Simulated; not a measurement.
**linear Sn-Te chain: one bond drawn out**

Aim: how does the conductance of a linear Sn-Te chain fall as one bond is opened?

Calculated with an electronic-structure code; DFT PBE, plane waves, PAW; relaxation of a chain's period, in the first sound run; inputs show where later runs differ.

Most raw output is cut from this account.

## 1. The starting structure

The cell holds 2 atoms: 1 Sn and 1 Te. Its edges and angles: a = 7.500 Å, b = 7.500 Å, c = 5.374 Å, α = 90.0°, β = 90.0°, γ = 90.0°. Vacuum lies along a and b. The structure's axis is c.

## 2. Relaxation of atoms and period

Band widths follow the bond lengths, so the chain is relaxed first. The atoms and the third cell vector are free; the box across stays fixed as vacuum. Moments are seeded so that a magnetic state can form if it lies lower. A Fermi-Dirac smearing is set since the result may be a metal. The pressure printed is a third of the stress's trace over the whole box, vacuum included; only the stress along the axis is relaxed.

input.yaml reads:

```yaml
crystal:
  lattice:
    - [7.5, 0.0, 0.0]
    - [0.0, 7.5, 0.0]
    - [0.0, 0.0, 5.3738]
  atoms:
    - { symbol: Sn, position: [0.5, 0.5, 0.0], spin: 0.5 }
    - { symbol: Te, position: [0.5, 0.5, 0.5] }
magnetization:
  spin_polarized: true
kpoints:
  mp_grid: { grid: [1, 1, 15] }
scf:
  occupations: { method: fermi_dirac, width: 0.05 }
hamiltonian:
  xc: pbe
relax:
  cell: { fix: [a, b, alpha, beta, gamma] }
  max_steps: 60
```

Started as:

```
> dft run input.yaml --threads 4 --pin off --max-ram 8192MiB --backend cpu --events-out ev --progress --plain --runs-dir out
```

The job ended after 12 s (4 threads of Arm Neoverse V1, shared host; peak memory 0.62 GiB).

Step by step:

```
step  energy less that of the first step (eV)  largest force component (eV/Å)  pressure (GPa)  volume (Å³)
   1                                   0.0000                          0.0000            0.95       302.28
   2                                  -0.0955                          0.0000            0.14       316.83
  3*                                  -0.0960                          0.0000            0.14       316.83
```

Relaxation steps marked * repeat the geometry before them on a plane-wave basis chosen anew for their cell, so energy and pressure can jump there.

The run keeps the 16 symmetry operations that it works with, so distortions that break them were not tested.

```
cell as run  before  after  change
      c (Å)   5.374  5.632  +4.8 %
```

Final coordinates:

```xyz
2
Lattice="7.5000 0.0000 0.0000 0.0000 7.5000 0.0000 0.0000 0.0000 5.6325" Properties=species:S:1:pos:R:3
Sn    3.7500    3.7500    0.0000
Te    3.7500    3.7500    2.8162
```

This step gave:

| Quantity | Value |
| --- | --- |
| energy at zero smearing | -13002.7114 eV |
| total moment | 0.4343 μB |
| absolute moment | 0.5379 μB |
| cell length along the wire | 5.632 Å |

Site moment by atom:

```
atom  site moment (μB)
 Sn1             0.146
 Te2            -0.014
```

The cell's length comes to 5.632 Å with an absolute moment of 0.54 μB a cell.

## 3. The perfect wire

This step: DFT PBE, plane waves, PAW; channels and complex bands of a perfect chain.

At the relaxed period the Bloch states of the perfect chain are found at each energy: those that move forward count the open channels, and those that decay describe how a disturbance dies away inside the wire itself. An energy step of 0.035 eV is under the 0.039 eV that the program asks for its thermal average at 300 K.

input.yaml, the sections that differ from step 2:

```yaml
crystal:
  lattice:
    - [7.5, 0.0, 0.0]
    - [0.0, 7.5, 0.0]
    - [0.0, 0.0, 5.6324863838]
  atoms:
    - { symbol: Sn, position: [0.5, 0.5, 0.0], spin: 0.15 }
    - { symbol: Te, position: [0.5, 0.5, 0.5] }
output:
  transmission:
    e_range: [-2, 2]
    de: 0.035
    kmesh: [1, 1]
    reduced_basis: true
    leads: [[0, 0]]
# magnetization, kpoints, scf, hamiltonian: as in step 2
# relax: removed
```

Wall time 29 s (4 threads); peak memory 0.6 GiB; 98 s of CPU time.

Numbers from this step:

* channels at the energy nearest the Fermi level, spin up: 3
* channels at the energy nearest the Fermi level, spin down: 1
* conductance of the lead as this run defines it: 1.999 G₀
* band gap: 0 eV

The open channels of the lead by energy, zero at the Fermi level:

```
energy (eV)  spin up  spin down
     -2.000        3          1
     -1.790        3          3
     -1.615        3          3
     -1.405        3          3
     -1.195        1          1
     -0.985        1          1
     -0.810        1          1
     -0.600        1          1
     -0.390        1          1
     -0.215        1          1
     -0.005        3          1
      0.205        3          1
      0.415        3          3
      0.590        3          3
      0.800        3          3
      1.010        2          2
      1.185        2          2
      1.395        2          2
      1.605        0          2
      1.815        0          0
```

Spin up; the slowest values at each energy, most degenerate partners merged, listed up to 1.5 1/Å. Table of Im kz of the slowest decaying states by energy, zero at the Fermi level:

```
energy (eV)  decay 1 (Å⁻¹)  decay 2 (Å⁻¹)  decay 3 (Å⁻¹)  decay 4 (Å⁻¹)
    -2.0000           1.13           1.29           1.42           1.43
    -1.7550           1.10           1.26           1.40           1.41
    -1.5100           1.07           1.23           1.38           1.38
    -1.2650         0.0787           1.04           1.21           1.36
    -0.9850          0.137           1.01           1.18           1.33
    -0.7400          0.142          0.972           1.15           1.31
    -0.4950          0.123          0.937           1.12           1.28
    -0.2500         0.0685          0.901           1.09           1.25
    -0.0050          0.864           1.06           1.23           1.24
     0.2400          0.824           1.03           1.20           1.21
     0.4850          0.783          0.994           1.17           1.19
     0.7650          0.734          0.956           1.14           1.16
     1.0100         0.0284          0.687          0.921           1.11
     1.2550         0.0407          0.638          0.884           1.07
     1.5000         0.0426         0.0599          0.584          0.846
     1.7450         0.0361          0.139          0.525          0.807
```

Spin down; the slowest values at each energy, most degenerate partners merged, listed up to 1.5 1/Å. Im kz of the slowest decaying states against energy, zero at the Fermi level:

```
energy (eV)  decay 1 (Å⁻¹)  decay 2 (Å⁻¹)  decay 3 (Å⁻¹)  decay 4 (Å⁻¹)
     -2.000         0.0937           1.15           1.30           1.43
     -1.790           1.12           1.28           1.41           1.42
     -1.615           1.10           1.26           1.40           1.41
     -1.405           1.07           1.23           1.38           1.39
     -1.195          0.133           1.05           1.21           1.36
     -0.985          0.173           1.02           1.19           1.34
     -0.810          0.187          0.994           1.17           1.32
     -0.600          0.189          0.965           1.14           1.30
     -0.390          0.178          0.936           1.12           1.28
     -0.215          0.160          0.910           1.10           1.26
     -0.005          0.122          0.878           1.07           1.24
      0.205         0.0310          0.845           1.05           1.22
      0.415          0.811           1.02           1.19           1.20
      0.590          0.781          0.995           1.17           1.19
      0.800          0.744          0.966           1.15           1.16
      1.010        0.00635          0.705          0.937           1.12
      1.185         0.0321          0.671          0.912           1.10
      1.395         0.0419          0.628          0.880           1.07
      1.605         0.0444          0.581          0.848           1.05
      1.815         0.0412         0.0724          0.530          0.814
```

By hand: the program gives 2.7530 × 10^14 S/m² over the cell's cross-section of 56.25 Å² = 5.625 × 10^-19 m², so one cell conducts 1.549 × 10^-4 S. Divided by G0 = 2e²/h = 7.748 × 10^-5 S this is 2.00 G0, a resistance of 6.46 kΩ.

At the computed energy nearest the Fermi level there are 3 spin-up and 1 spin-down channels, and the thermal average gives 2.00 G₀.

## 4. Transmission between the leads, stretch of the bond -0.2 Å

This step: DFT PBE, plane waves, PAW; transmission of a junction in a chain.

System of this step: linear Sn-Te chain. The cell holds 12 atoms: 6 Sn and 6 Te. Its edges and angles: a = 7.500 Å, b = 7.500 Å, c = 33.595 Å, α = 90.0°, β = 90.0°, γ = 90.0°. Vacuum lies along a and b. The structure's axis is c.

The cell is now read as a scatterer between two semi-infinite leads, named by two sites one period apart. The scattering states in its self-consistent potential are matched to the leads' states at each energy. One point across is taken, as for a wire in vacuum.

input.yaml reads:

```yaml
crystal:
  lattice:
    - [7.5, 0.0, 0.0]
    - [0.0, 7.5, 0.0]
    - [0.0, 0.0, 33.5949183028]
  atoms:
    - { symbol: Sn, position: [0.5, 0.5, 0.0], spin: 0.15 }
    - { symbol: Te, position: [0.5, 0.5, 0.08382944] }
    - { symbol: Sn, position: [0.5, 0.5, 0.16765888], spin: 0.15 }
    - { symbol: Te, position: [0.5, 0.5, 0.25148832] }
    - { symbol: Sn, position: [0.5, 0.5, 0.33531776], spin: 0.15 }
    - { symbol: Te, position: [0.5, 0.5, 0.419147201] }
    - { symbol: Sn, position: [0.5, 0.5, 0.497023359], spin: 0.15 }
    - { symbol: Te, position: [0.5, 0.5, 0.580852799] }
    - { symbol: Sn, position: [0.5, 0.5, 0.66468224], spin: 0.15 }
    - { symbol: Te, position: [0.5, 0.5, 0.74851168] }
    - { symbol: Sn, position: [0.5, 0.5, 0.83234112], spin: 0.15 }
    - { symbol: Te, position: [0.5, 0.5, 0.91617056] }
magnetization:
  spin_polarized: true
kpoints:
  mp_grid: { grid: [1, 1, 4] }
scf:
  occupations: { method: fermi_dirac, width: 0.05 }
hamiltonian:
  xc: pbe
output:
  transmission:
    e_range: [-2, 2]
    de: 0.035
    kmesh: [1, 1]
    reduced_basis: true
    leads: [[10, 0]]
  dos: { projected: true, e_range: [-4, 3] }
  write_potential: true
  write_density: true
  volumetric_format: npy
```

The job ended after 3.1 min (4 threads; peak memory 3.8 GiB; 11 min of CPU time).

Numbers from this step:

```yaml
energy_at_zero_smearing: -78016.2516 eV
total_moment: 2.447 μB
absolute_moment: 3.252 μB
transmission_at_the_energy_nearest_the_fermi_level_spin_up: 2.873
transmission_at_the_energy_nearest_the_fermi_level_spin_down: 0.9756
step_of_the_lead_s_hamiltonian: 43.5 meV
conductance_of_the_lead_as_this_run_defines_it: 2.000 G₀
conductance_of_the_junction: 1.923 G₀
```

Transmission against energy, zero at the Fermi level:

```
energy (eV)  spin up  spin down
     -2.000     1.55       1.06
     -1.895     2.01       1.60
     -1.790     2.28       2.01
     -1.685     2.41       2.19
     -1.615     2.48       2.27
     -1.510     2.55       2.34
     -1.405     2.31      0.972
     -1.300    0.973      0.972
     -1.195    0.973      0.972
     -1.090    0.973      0.972
     -0.985    0.973      0.972
     -0.915    0.973      0.973
     -0.810    0.974      0.973
     -0.705    0.974      0.973
     -0.600    0.974      0.974
     -0.495    0.974      0.974
     -0.390    0.974      0.975
     -0.285    0.974      0.975
     -0.215    0.974      0.975
     -0.110     2.87      0.976
     -0.075     2.88      0.976
     -0.005     2.87      0.976
      0.100     2.85      0.975
      0.205     2.83       2.78
      0.310     2.82       2.94
      0.415     2.82       2.97
      0.485     2.82       2.96
      0.590     2.82       2.94
      0.695     2.80       2.91
      0.800     2.71       2.87
      0.905     1.86       2.72
      1.010     1.86       1.93
      1.115     1.84       1.92
      1.185     1.82       1.91
      1.290     1.74       1.90
      1.395     1.26       1.87
      1.500        0       1.79
      1.605        0       1.57
      1.710        0      0.152
      1.815        0          0
      1.885        0          0
```

Open channels of the lead against energy, zero at the Fermi level:

```
energy (eV)  spin up  spin down
      -2.00        3          3
      -1.90        3          3
      -1.79        3          3
      -1.69        3          3
      -1.58        3          3
      -1.48        3          3
      -1.37        1          1
      -1.23        1          1
      -1.12        1          1
      -1.02        1          1
      -0.92        1          1
      -0.81        1          1
      -0.70        1          1
      -0.60        1          1
      -0.49        1          1
      -0.39        1          1
      -0.28        1          1
      -0.18        3          1
      -0.07        3          1
      -0.01        3          1
       0.07        3          1
       0.17        3          1
       0.28        3          3
       0.38        3          3
       0.48        3          3
       0.59        3          3
       0.69        3          3
       0.80        3          3
       0.91        2          3
       1.01        2          2
       1.11        2          2
       1.22        2          2
       1.36        2          2
       1.47        0          2
       1.57        0          2
       1.68        0          2
       1.78        0          0
       1.89        0          0
       1.99        1          0
```

Projected DOS an atom over height of the atomic layer and energy from the Fermi level. Layers: Sn Te Sn Te Sn Te Sn Te Sn Te Sn Te (hydrogen named only where alone); broadened by a Gaussian of 0.15 eV, since few k-points sample the long cell.

Ten even steps from '_' (0.11 states/eV) to '@' (5.04 states/eV), each cell a mean:
```
--..::__::..--..::..--..
::..--__..__::__::..--..
::..--..::__::..--..::..
--__--..--__::..--..::..
==__--__==__--__==__--__
--__::__--__::__--__--__
::__::__::__::__::__::__
________..______________
________________________
________________________
__..______________..__..
__++__++__..__++__++__++
..##..@@..--__@@..**..##
::##--##..==..**::%%::##
..--..::..@@----..==::==
________..++....________
________________________
________________________
________________________
________________________
________________________
________________________
```
Columns: height of the atomic layer (Å) from 0 to 30.8; rows upwards: energy from the Fermi level (eV) from -3.98 to 1.47.

Site moment by atom:

```
atom  site moment (μB)
 Sn1             0.134
 Te2            -0.037
 Sn3             0.143
 Te4            -0.046
 Sn5             0.179
 Te6            -0.030
 Sn7             0.099
 Te8            -0.035
 Sn9             0.131
Te10            -0.039
Sn11             0.136
Te12            -0.038
```

By hand: the program gives 2.6482 × 10^14 S/m² over the cell's cross-section of 56.25 Å² = 5.625 × 10^-19 m², so one cell conducts 1.490 × 10^-4 S. Divided by G0 = 2e²/h = 7.748 × 10^-5 S this is 1.92 G0, a resistance of 6.71 kΩ.

The conductance is 1.92 G₀, with 3 spin-up and 1 spin-down channels open in the lead. The lead's Hamiltonian steps by 43.5 meV, which the program calls too much for a lead.

## 5. The open system, stretch of the bond 0.3 Å

The bond is now opened by 0.3 Å, the other bonds kept.

The cell differs from the one that the last finished run ended in (c 33.595 → 34.095 Å).

input.yaml, the sections that differ from step 4:

```yaml
crystal:
  lattice:
    - [7.5, 0.0, 0.0]
    - [0.0, 7.5, 0.0]
    - [0.0, 0.0, 34.0949183028]
  atoms:
    - { symbol: Sn, position: [0.5, 0.5, 0.0], spin: 0.15 }
    - { symbol: Te, position: [0.5, 0.5, 0.082600086] }
    - { symbol: Sn, position: [0.5, 0.5, 0.165200172], spin: 0.15 }
    - { symbol: Te, position: [0.5, 0.5, 0.247800259] }
    - { symbol: Sn, position: [0.5, 0.5, 0.330400345], spin: 0.15 }
    - { symbol: Te, position: [0.5, 0.5, 0.413000431] }
    - { symbol: Sn, position: [0.5, 0.5, 0.504399483], spin: 0.15 }
    - { symbol: Te, position: [0.5, 0.5, 0.586999569] }
    - { symbol: Sn, position: [0.5, 0.5, 0.669599655], spin: 0.15 }
    - { symbol: Te, position: [0.5, 0.5, 0.752199741] }
    - { symbol: Sn, position: [0.5, 0.5, 0.834799828], spin: 0.15 }
    - { symbol: Te, position: [0.5, 0.5, 0.917399914] }
# magnetization, kpoints, scf, hamiltonian, output: as in step 4
```

The job ended after 2.9 min (4 threads; peak memory 3.9 GiB).

Numbers from this step:

```
energy at zero smearing                                       : -78016.2280 eV
total moment                                                  : 2.362 μB
absolute moment                                               : 3.120 μB
transmission at the energy nearest the Fermi level, spin up   : 2.678
transmission at the energy nearest the Fermi level, spin down : 0.9503
step of the lead's Hamiltonian                                : 51.2 meV
conductance of the lead as this run defines it                : 1.998 G₀
conductance of the junction                                   : 1.814 G₀
```

Transmission against energy, zero at the Fermi level:

```
energy (eV)  spin up  spin down
      -2.00     1.07      0.923
      -1.90     1.40       1.16
      -1.79     1.52       1.46
      -1.69     1.53       1.42
      -1.58     1.55       1.34
      -1.51     1.57       1.33
      -1.48     1.57       1.32
      -1.37     1.15      0.925
      -1.23    0.931      0.926
      -1.12    0.932      0.928
      -1.02    0.933      0.929
      -0.92    0.934      0.931
      -0.81    0.935      0.934
      -0.70    0.936      0.936
      -0.60    0.937      0.938
      -0.49    0.938      0.941
      -0.39    0.939      0.943
      -0.28    0.940      0.946
      -0.18    0.940      0.948
      -0.14     2.93      0.948
      -0.07     2.79      0.949
      -0.01     2.68      0.950
       0.07     2.61      0.951
       0.17     2.56      0.951
       0.28     2.55       2.66
       0.38     2.56       2.85
       0.48     2.56       2.82
       0.59     2.56       2.78
       0.69     2.52       2.74
       0.80     2.39       2.68
       0.91     1.63       2.53
       1.01     1.66       1.79
       1.11     1.70       1.78
       1.22     1.70       1.77
       1.36     1.21       1.73
       1.47        0       1.59
       1.57        0       1.22
       1.68        0      0.607
       1.78        0          0
       1.89        0          0
       1.99        0          0
```

Projected DOS an atom over height of the atomic layer and energy from the Fermi level. Layers: Sn Te Sn Te Sn Te Sn Te Sn Te Sn Te (hydrogen named only where alone); broadened by a Gaussian of 0.15 eV, since few k-points sample the long cell.

Ten even steps from '_' (0.11 states/eV) to '@' (5.72 states/eV), each cell a mean:
```
::..::..--__::..--..::__
::__::..--__::..::__::__
::__..__--..::..::__::__
::..::__::..--__::__--__
--__==__--__==__--__--__
--__--__::__--__::__::__
::__..__..__::__::__..__
________________________
________________________
________________________
______..__++__..__..____
__--__--..@@..--__++__==
..**__++..==..##..##..**
::**::##::::..%%::++::**
..==::==..____::..::..--
________________________
________________________
________________________
________________________
________________________
________________________
________________________
```
Columns: height of the atomic layer (Å) from 0 to 31.3 (not evenly spaced); rows upwards: energy from the Fermi level (eV) from -3.98 to 1.47.

Site moment by atom:

```
atom  site moment (μB)
 Sn1             0.147
 Te2            -0.038
 Sn3             0.131
 Te4            -0.025
 Sn5             0.089
 Te6            -0.028
 Sn7             0.158
 Te8            -0.038
 Sn9             0.152
Te10            -0.030
Sn11             0.145
Te12            -0.034
```

The conductance is 1.81 G₀, with 3 spin-up and 1 spin-down channels open in the lead. The conductance is 0.94 times that of the last run that gave one. The lead's Hamiltonian steps by 51.2 meV, which the program calls too much for a lead.

[end of part 1 of 3]

[Logs are printed without paths, hosts, clocks, repeated set-up lines and the standing remarks that a program may print on its own settings, such as how far it seeks lower states.]

[Hosts, paths, dates, database ids (printed as entryN), source tags and the programs' standing remarks are cut or masked in the printed files.]
